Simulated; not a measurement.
# From PBEsol to G0W0: HfS2/HfS2 (1T bilayer), part 2 of 2

Wanted: the gap of HfS2/HfS2 (1T bilayer) with a many-body correction, and the time that it takes.

PBEsol, then G0W0 on it, plane waves, PAW. Known limits of the many-body steps: finite bands, screening cutoff and k mesh; no spin-orbit coupling in G0W0.

So far. Step 2 (Relaxation): The program's warnings for this run: xc potential rough in thin density. Step 3 (Bands along the symmetry lines): Over mesh and path the gap is 0.795 eV, from k = Γ to k = (0.500, 0.000, 0.000). The least direct gap found is 1.845 eV, at k = (0.500, 0.000, 0.000). The program's warnings for this run: xc potential rough in thin density.

## (4) G0W0 on the 6×6×1 mesh

G0W0 replaces the xc potential by a self-energy built once from the orbitals of the start. Levels are corrected in the window of bands that the input names, at points of the mesh.

This step: G0W0 on PBEsol, plane waves, PAW; PAW set soft_1.

input.yaml reads:

```yaml
crystal:
  lattice:
    - [3.5703808784, 0.0, 0.0]
    - [-1.7851904392, 3.0920405419, 0.0]
    - [0.0, 0.0, 40.5]
  atoms:
    - { symbol: Hf, position: [0.0, 0.0, 0.4290814333] }
    - { symbol: S, position: [0.3333333333, 0.6666666667, 0.4648810298] }
    - { symbol: S, position: [0.6666666667, 0.3333333333, 0.393216192] }
    - { symbol: Hf, position: [0.3333333333, 0.6666666667, 0.5709185667] }
    - { symbol: S, position: [0.6666666667, 0.3333333333, 0.606783808] }
    - { symbol: S, position: [0.0, 0.0, 0.5351189702] }
  periodic: [true, true, false]
kpoints:
  mp_grid: { grid: [6, 6, 1] }
hamiltonian:
  xc: pbesol
  pseudopotentials: { kind: paw, paw: { folder: soft_1 }, xc_functional: pbe }
scf:
  occupations: { method: fixed }
  convergence: { dr2_threshold: 1.0e-10 }
gw:
  n_empty_bands: 659
  ecut_chi: 75.0
  qp_bands: [v2, c2]
  qp_kpoints: band_edges
  screening: { model: contour_deformation }
```

Launch:

```
> dft run input.yaml --threads 8 --pin off --max-ram 17510MiB --backend cpu --events-out ev --progress --plain --runs-dir out
```

Numbers of over 12 decimals in the logs are rounded to 6 here.

The log of the run:

```text
[...]
Crystal: 6 atoms, lattice volume = 447.110 Å³
Basis set: ecut = 420 eV, 8637 PW (Γ)
Bands: 46, of which v1, the nominal top of the filled ones, is band 38 counted from 1 (37 counted from 0)
Symmetry: 12 space group operations
[...]
k-points: 7 of 36
[...]
SCF iter   1: F=—  HF=-34748.147012 eV  |F-HF|=—  |Δ(HF+E_count)|=         —  Δρ=2.69e-2  dr2=4.84e0  ethr=3.10e-3  ⟨swp⟩=7.0  Hψ=1586  notcnv=0  defer=39
[...]
SCF iter  14: F=-34746.583194 eV  HF=-34746.583194 eV  |F-HF|=4.37e-11  |Δ(HF+E_count)|=  1.38e-10  Δρ=7.18e-8  dr2=2.50e-11  ethr=1.00e-12  ⟨swp⟩=33.0  Hψ=2054  notcnv=0
SCF 1 converged in 14 iterations: F = -34746.583194 eV  dr2 = 2.50e-11
[...]
G₀W₀ screening: q 1/7
[... further progress lines ...]
SCF converged after 14 iterations
Free energy (F): -34746.583194 eV
[...]
Internal energy: -34746.583194 eV  (E = F + TS)
E sigma→0 (E₀):  -34746.583194 eV
Fermi energy:    -6.200649 eV
[...]
--- Band table (eV; the first three rows and the last of 7) ---
  k-point 0: bands = [... 34 lower, -6.3059, -6.3059, -6.2006, -6.2006, -4.3118, -4.3118, -4.2878, -4.2878, ... 4 higher]
  k-point 1: bands = [... 34 lower, -7.0605, -6.9538, -6.8288, -6.5076, -4.5382, -4.3804, -3.5020, -3.4286, ... 4 higher]
  k-point 2: bands = [... 34 lower, -7.4199, -7.3441, -7.2706, -7.1895, -5.1869, -4.8555, -2.5375, -2.4620, ... 4 higher]
  k-point 6: bands = [... 34 lower, -8.2954, -8.2632, -7.8632, -7.8632, -3.4939, -3.4939, -2.8261, -2.6647, ... 4 higher]
--- G₀W₀: contour deformation, 7 samples at zero and on the imaginary axis and 1 off it, 36 q-points, 659 empty bands' worth ---
  eigenvalues of the whole cell's RPA ε∞ on this k-mesh (on a slab, of 1 + 4πα/V) = 1.2298, 4.5805, 4.5805; static W/v taken at q = 0 is 0.391903
  bands read: the sum over 697 bands ends inside a degenerate multiplet in 1 slot, whose members it reads at an even weight; the widest, k=6: bands 697 to 698 (counted from 1) at 1/2 each
  gw.qp_kpoints: band_edges: 4 of 7 stored k-points solved, in 1 pass; an edge of the gap read off the rows below is read off those points alone
    valence top: of the k-points left out ik 4 came nearest to being solved in a further pass, in band 38 (counted from 1, as in the quasiparticle table): it holds the edge there only if its correction is more favourable than any solved in that band by at least 0.685 eV; those differ by 0.081 eV
    conduction bottom: of the k-points left out ik 5 came nearest to being solved in a further pass, in band 39 (counted from 1, as in the quasiparticle table): it holds the edge there only if its correction is more favourable than any solved in that band by at least 1.003 eV; those differ by 0.169 eV
    ik  band        ε_KS         Σx   Σc(E_QP)       V_xc       Z   E_QP_lin       E_QP  E_QP is
     0    37     -6.2006   -18.6893     1.7938   -16.4900  0.7322    -6.6108    -6.6062  root
     0    38     -6.2006   -18.6893     1.7938   -16.4900  0.7322    -6.6108    -6.6062  root
     0    39     -4.3118   -10.8627    -4.5035   -16.1153  0.7364    -3.5423    -3.5627  root
     0    40     -4.3118   -10.8627    -4.5035   -16.1153  0.7364    -3.5423    -3.5627  root
     1    37     -6.8288   -18.1724     1.7438   -16.0384  0.7281    -7.2239    -7.2190  root
     1    38     -6.5076   -18.1740     2.0119   -15.7337  0.7234    -6.9417    -6.9360  root
     1    39     -4.5382   -10.4625    -4.2345   -15.3771  0.7390    -3.8421    -3.8581  root
     1    40     -4.3804   -10.6886    -4.2965   -15.6832  0.7356    -3.6650    -3.6823  root
     2    37     -7.2706   -18.4664     2.1299   -15.8815  0.7226    -7.7325    -7.7255  root
     2    38     -7.1895   -18.1894     2.3156   -15.4111  0.7129    -7.6604    -7.6521  root
     2    39     -5.1869   -10.0839    -3.8460   -14.5394  0.7446    -4.5664    -4.5775  root
     2    40     -4.8555   -10.4945    -3.9984   -15.1433  0.7382    -4.1908    -4.2051  root
     3    37     -7.4262   -18.6159     2.3553   -15.7614  0.7185    -7.9346    -7.9253  root
     3    38     -7.2503   -18.7408     2.2934   -15.9611  0.7226    -7.7447    -7.7365  root
     3    39     -5.4052   -10.2969    -3.6170   -14.4939  0.7439    -4.8159    -4.8254  root
     3    40     -5.0547   -10.5556    -3.8546   -15.0428  0.7384    -4.4094    -4.4220  root
```

It took 5.2 min on 8 threads of Arm Neoverse V1, shared host; peak memory 8.7 GiB.

This step gave:

```yaml
bands_summed: 697
plane_waves_in_the_screening_matrix: 711
q_points_in_the_mesh: 36
g0w0_gap_over_the_corrected_points: 1.781 eV
k_of_the_valence_top: 0, 0, 0
k_of_the_conduction_bottom: 0, -0.5, 0
starting_gap_on_the_mesh: 0.7954 eV
z_at_the_valence_top: 0.7322
z_at_the_conduction_bottom: 0.7439
least_direct_g0w0_gap_over_the_corrected_points: 2.911 eV
```

Over 4 of 7 irreducible mesh points the G0W0 gap is 1.781 eV, from k = Γ to k = (0.000, -0.500, 0.000). The PBEsol gap of this run on the mesh is 0.795 eV. The two states that bound the G0W0 gap lie that far apart at the start, so the correction of the gap is 1.781 − 0.795 = +0.986 eV.

Labels follow the order of the start: v1 is the top filled band, c1 the lowest empty one; levels that stay degenerate share a row, the window can cut a multiplet, doubted levels are not marked in this list, bands outside the window were not corrected, and the list may be a part of the corrected levels. The levels before and after the correction (eV, zero at the valence-band top of each column):

|  | conduction bottom | valence top |
| --- | --- | --- |
| Kohn-Sham | 0.80 | 0.00 |
| G0W0 | 1.78 | 0.00 |

|  | level | occupation | energy (eV) |
| --- | --- | --- | --- |
| Kohn-Sham | Γ v2-v1 | 2 | 0.000 |
| Kohn-Sham | Γ c1-c2 | 0 | 1.889 |
| Kohn-Sham | (0 -0.5 0) v2 | 2 | -1.226 |
| Kohn-Sham | (0 -0.5 0) v1 | 2 | -1.050 |
| Kohn-Sham | (0 -0.5 0) c1 | 0 | 0.795 |
| Kohn-Sham | (0 -0.5 0) c2 | 0 | 1.146 |
| G0W0 | Γ v2-v1 | 2 | 0.000 |
| G0W0 | Γ c1-c2 | 0 | 3.043 |
| G0W0 | (0 -0.5 0) v2 | 2 | -1.319 |
| G0W0 | (0 -0.5 0) v1 | 2 | -1.130 |
| G0W0 | (0 -0.5 0) c1 | 0 | 1.781 |
| G0W0 | (0 -0.5 0) c2 | 0 | 2.184 |

The parts of the quasiparticle energy for the two states that bound the G0W0 gap, in eV on the run's own scale (QP = start + Σx + Σc − Vxc, with Σc at the quasiparticle energy):

| edge | k | band | start | Σx | Σc | Vxc | Z | QP |
| --- | --- | --- | --- | --- | --- | --- | --- | --- |
| valence top | Γ | 37 | −6.201 | −18.689 | 1.794 | −16.490 | 0.732 | −6.606 |
| conduction bottom | (0.000, -0.500, 0.000) | 39 | −5.405 | −10.297 | −3.617 | −14.494 | 0.744 | −4.825 |

## (5) Spin-orbit coupling

This run has two-component orbitals with spin-orbit coupling.

This step: DFT, PBEsol with spin-orbit coupling, plane waves, PAW; PAW set soft_1.

Edit input.yaml of step 4 so:

```diff
@@ -15,13 +15,17 @@
   mp_grid: { grid: [6, 6, 1] }
+  band_path:
+    path: [[0.0, 0.0, 0.0], [0.5, 0.0, 0.0], [0.3333333333, 0.3333333333, 0.0]]
+    npoints: 1
 hamiltonian:
   xc: pbesol
-  pseudopotentials: { kind: paw, paw: { folder: soft_1 }, xc_functional: pbe }
+  pseudopotentials: { kind: paw_fr, paw: { folder: soft_1 }, xc_functional: pbe }
 scf:
-  occupations: { method: fixed }
-  convergence: { dr2_threshold: 1.0e-10 }
-gw:
-  n_empty_bands: 659
-  ecut_chi: 75.0
-  qp_bands: [v2, c2]
-  qp_kpoints: band_edges
-  screening: { model: contour_deformation }
+  occupations: { method: fermi_dirac, width: 0.02 }
+  n_extra_bands: 12
+magnetization:
+  noncollinear: true
+  spin_orbit: true
+output:
+  eigenvalues: true
+  forces: true
+  stress: true
```

The log of the run:

```text
[...]
non-collinear run that drives no moment, with spin-orbit: no starting moment large enough to seed its density (crystal.atoms[].spin), no starting occupations that ask for one, no magnetisation constraint and no magnetic field, so the semilocal B_xc is pinned to zero
Crystal: 6 atoms, lattice volume = 447.110 Å³
Basis set: ecut = 420 eV, 8637 PW (Γ), exchange–correlation on 48×48×576 points (8 copies of the dense FFT grid, shifted against one another)
Bands: 88, of which v1, the nominal top of the filled ones, is band 76 counted from 1 (75 counted from 0)
Symmetry: 12 space group operations + 12 with time reversal
[...]
k-points: 7 of 36
Projection manifold: j_resolved (fully-relativistic pseudo-atomic orbitals)
[...]
SCF iter   1: F=—  HF=-34784.612141 eV  |F-HF|=—  |Δ(HF+E_count)|=         —  Δρ=2.70e-2  dr2=4.83e0  dr2_m=0.00e0 (ungated)  ethr=3.10e-3  |M|=0.00e0 ∫|m|=0.00e0 μB  |m|>n=0.0e0 m-floor=0.0e0 τ_xc=0.0e0  β_m=0.30  ⟨swp⟩=12.0  Hψ=2106  notcnv=0
[...]
spin=Noncollinear: Resta preconditioning applied to the charge; magnetization (m_x, m_y, m_z) channels mix plain (no charge-response kernel on spin).
SCF iter   2: F=—  HF=-34783.463427 eV  |F-HF|=—  |Δ(HF+E_count)|=    1.15e0  Δρ=1.57e-2  dr2=1.39e0  dr2_m=0.00e0 (ungated)  ethr=3.10e-3  |M|=0.00e0 ∫|m|=0.00e0 μB  |m|>n=0.0e0 m-floor=0.0e0 τ_xc=0.0e0  β_m=0.45  ⟨swp⟩=4.1  Hψ=653  notcnv=0  defer=48
[...]
SCF iter  11: F=-34783.067663 eV  HF=-34783.067663 eV  |F-HF|=7.97e-9  |Δ(HF+E_count)|=   2.11e-8  Δρ=1.66e-6  dr2=1.38e-8  dr2_m=0.00e0 (ungated)  ethr=1.32e-10  |M|=0.00e0 ∫|m|=0.00e0 μB  |m|>n=0.0e0 m-floor=0.0e0 τ_xc=0.0e0  ⟨swp⟩=20.9  Hψ=2125  notcnv=0
SCF 1 converged in 11 iterations: F = -34783.067663 eV  dr2 = 1.38e-8
[...]
SCF converged after 11 iterations
Magnetization: |M| = 0.0000 μB,  M = (+0.0000, +0.0000, +0.0000) μB
Absolute magnetization: 0.0000 μB (∫|m|)
  site 0: m = (+0.0000, +0.0000, +0.0000) μB, |m| = 0.0000 μB  (R = 1.04 Å)
  site 1: m = (+0.0000, +0.0000, +0.0000) μB, |m| = 0.0000 μB  (R = 1.04 Å)
  site 2: m = (+0.0000, +0.0000, +0.0000) μB, |m| = 0.0000 μB  (R = 1.04 Å)
  site 3: m = (+0.0000, +0.0000, +0.0000) μB, |m| = 0.0000 μB  (R = 1.04 Å)
  site 4: m = (+0.0000, +0.0000, +0.0000) μB, |m| = 0.0000 μB  (R = 1.04 Å)
  site 5: m = (+0.0000, +0.0000, +0.0000) μB, |m| = 0.0000 μB  (R = 1.04 Å)
Free energy (F): -34783.067663 eV
[...]
Internal energy: -34783.067663 eV  (E = F + TS)
E sigma→0 (E₀):  -34783.067663 eV
Fermi energy:    -5.776283 eV
[...]
--- Forces (eV/Å), atoms counted from 1 ---
  atom   1  Hf    -0.00000000     0.00000000    -0.07658253
  atom   2  S     -0.00000000     0.00000000    -0.04213154
  atom   3  S     -0.00000000    -0.00000000    -0.04401293
  atom   4  Hf     0.00000000    -0.00000000     0.07658253
  atom   5  S      0.00000000     0.00000000     0.04401293
  atom   6  S     -0.00000000    -0.00000000     0.04213154
  max |Σ_I F_I| component: 1.85e-17 eV/Å
--- 2D stress c σ (N/m, compression-positive) ---
        2.020522      -0.000000       0.000000
       -0.000000       2.020522       0.000000
        0.000000       0.000000       0.000000
  P = ½ c Tr σ = 2.0205 N/m
--- Band table (eV; the first three rows and the last of 7) ---
  k-point 0: bands = [... 72 lower, -6.2376, -6.2376, -6.1319, -6.1319, -4.3311, -4.3311, -4.3102, -4.3102, ... 8 higher]
  k-point 1: bands = [... 72 lower, -6.8341, -6.8341, -6.4970, -6.4970, -4.5337, -4.5337, -4.3794, -4.3794, ... 8 higher]
  k-point 2: bands = [... 72 lower, -7.2197, -7.2197, -7.1618, -7.1618, -5.1797, -5.1797, -4.8498, -4.8498, ... 8 higher]
  k-point 6: bands = [... 72 lower, -7.8630, -7.8630, -7.8489, -7.8489, -3.5028, -3.5028, -3.4946, -3.4946, ... 8 higher]
```

It took 21 s on 8 threads; peak memory 3.2 GiB.

This step gave:

```yaml
gap: 0.7331 eV
valence_top_at: Γ
conduction_bottom_at: M
least_direct_gap: 1.801 eV
cell_height: 40.5 Å
thickness_between_outer_atoms: 8.649 Å
ionisation_potential_top_face: 6.132 eV
electron_affinity_top_face: 5.399 eV
```

Over mesh and listed points the gap is 0.733 eV, from k = Γ to k = (0.500, 0.000, 0.000). The least direct gap found is 1.801 eV, at k = Γ. PBEsol+SOC against PBEsol: 0.733 − 0.795 = −0.062 eV, with the same mesh, set of files (read in its fully relativistic form for the spin-orbit run) and cutoff, and both edges at the same k points. The spin-orbit run sees mesh and listed points alone, so its gap is an upper bound: the coupling can move an edge off these points, and the change over the zone, its sign included where it is small, is not known.

## (6) The runs together

Each gap is the least one over the points named; times are wall times on shared hosts, not benchmarks. A G0W0 time includes the run's own self-consistent start. Runs with listed points see these and the mesh alone, so an edge that moves elsewhere is missed. Rows marked * are further runs, not shown as steps, whose inputs differ from the G0W0 step on the same start in the columns given; solver thresholds can differ too. Symmetry makes (0.500, 0.000, 0.000) and (0.000, -0.500, 0.000) one point.

| level | mesh | files, cutoff | bands summed, screening | points | gap (eV) | valence top | conduction bottom | least direct gap (eV) | time |
| --- | --- | --- | --- | --- | --- | --- | --- | --- | --- |
| PBEsol | 6×6×1 | soft_1 PAW, 420 eV | - | mesh and path | 0.795 | Γ | (0.500, 0.000, 0.000) | 1.845 | 4.9 s |
| PBEsol+SOC | 6×6×1 | soft_1 PAW, 420 eV | - | mesh and listed points | 0.733 | Γ | (0.500, 0.000, 0.000) | 1.801 | 21 s |
| G0W0@PBEsol* | 6×6×1 | soft_1 PAW, 420 eV | 304, 41 eV | 4 of 7 irreducible mesh points | 1.697 | Γ | (0.000, -0.500, 0.000) | 2.858 | 62 s |
| G0W0@PBEsol | 6×6×1 | soft_1 PAW, 420 eV | 697, 75 eV | 4 of 7 irreducible mesh points | 1.781 | Γ | (0.000, -0.500, 0.000) | 2.911 | 5.2 min |

## (7) Results

* PBEsol gap over mesh and path: 0.795 eV, from k = Γ to k = (0.500, 0.000, 0.000)
* G0W0@PBEsol gap over 4 of 7 irreducible mesh points: 1.781 eV, from k = Γ to k = (0.000, -0.500, 0.000)
* PBEsol+SOC gap over mesh and listed points: 0.733 eV
* GW settings: 6×6×1 mesh, 659 empty bands, screening to 75 eV, PAW set soft_1 files
* known limits: finite bands, screening cutoff and k mesh; no spin-orbit coupling in G0W0

What this shows: Over 4 of 7 irreducible mesh points the G0W0 gap is 1.781 eV, from k = Γ to k = (0.000, -0.500, 0.000). The PBEsol gap of this run on the mesh is 0.795 eV. The two states that bound the G0W0 gap lie that far apart at the start, so the correction of the gap is 1.781 − 0.795 = +0.986 eV. The valence state moves by −6.606 − (−6.201) = −0.405 eV and the conduction state by −4.825 − (−5.405) = +0.580 eV, on the run's own scale; with 304 bands the edge states move by −0.105 and +0.796 eV, so the split between the edges depends on the bands and cutoff. Both edges that PBEsol shows over mesh and path lie at k points where levels were corrected. Levels at other points were not corrected, so a lower G0W0 gap elsewhere in the zone is not ruled out. From 304 bands and 41 eV to 697 bands and 75 eV the gap moves by 1.781 − 1.697 = +0.084 eV; bands and screening cutoff rise together, so their parts are not told apart. Two runs can't test a law of convergence, so the limit is not known. PBEsol+SOC against PBEsol: 0.733 − 0.795 = −0.062 eV, with the same mesh, set of files (read in its fully relativistic form for the spin-orbit run) and cutoff, and both edges at the same k points. The spin-orbit run sees mesh and listed points alone, so its gap is an upper bound: the coupling can move an edge off these points, and the change over the zone, its sign included where it is small, is not known. What spin-orbit coupling does to the G0W0 levels was not computed, so no sum with the G0W0 gap is formed. The G0W0 runs are scalar-relativistic. No pair of G0W0 runs that differ in the mesh alone is shown (6×6×1 is a supercell whose nearest images lie 21 Å apart), so the error from the mesh is not known here. G0W0 is shown with one set of atomic data (soft_1 PAW), so the error from the files is not known here.

[Paths, hosts, dates, memory and timing lines, banners, echoed tables and standing remarks are left out of the program output.]

[Logs are printed without paths, hosts, clocks, repeated set-up lines and the standing remarks that a program may print on its own settings, such as how far it seeks lower states.]

[Runs of the session that timed out or met a known fault of the program may be left out.]

[Cells called generated may have been cut or substituted from an entry of the Crystallography Open Database or the Materials Project.]

[Hosts, paths, dates, database ids (printed as entryN), source tags and the programs' standing remarks are cut or masked in the printed files.]
